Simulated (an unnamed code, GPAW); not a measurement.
Computed results, one entry a study.

```
! title: Ballistic transport through CO in line between two In chains, cheap and dear
! method: GPAW LCAO, PAW setups; Landauer transmission from Green's functions with principal layers (ASE), zero bias (and 1 further level or step)
! program: GPAW 26.7.0
! settings of one run: DZP basis, PBE, grid spacing 0.18 Å, smearing width 0.1 eV, energies (-2, 2, 0.05) eV, broadening 0.0001 eV, 1×1×3 SCF mesh, 13 k-points along the leads, period 8.85 Å, temperature 77 K, bias (0.1, 0.2, 0.5, 1, 1.5, 2) V
! cost: 7 runs, 5.7 min in all on 2 threads of Arm Neoverse V1, shared host (the runs of this entry)
! notes: The geometry was built from estimated bond lengths and not relaxed, so the numbers describe this model structure. Spin-orbit coupling is left out, which matters for the heavy atoms here. The currents use the zero-bias T(E) throughout, which holds only while the bias is small against the distance to the nearest feature.
! conductance: 1.67 G₀
! transmission at the Fermi level, mean of the spins: 1.67
! thermopower: about 0 (under 1.5 μV/K)
CELL_PARAMETERS angstrom
9.00000 0.00000 0.00000
0.00000 9.00000 0.00000
0.00000 0.00000 31.69130
ATOMIC_POSITIONS crystal
In 0.50000 0.50000 0.04654
In 0.50000 0.50000 0.13963
In 0.50000 0.50000 0.23271
In 0.50000 0.50000 0.32580
In 0.50000 0.50000 0.41888
C 0.50000 0.50000 0.48344
O 0.50000 0.50000 0.52004
In 0.50000 0.50000 0.58112
In 0.50000 0.50000 0.67420
In 0.50000 0.50000 0.76729
In 0.50000 0.50000 0.86037
In 0.50000 0.50000 0.95346
```

[Logs are printed without paths, hosts, clocks, repeated set-up lines and the standing remarks that a program may print on its own settings, such as how far it seeks lower states.]

[Hosts, paths, dates, database ids (printed as entryN), source tags and the programs' standing remarks are cut or masked in the printed files.]
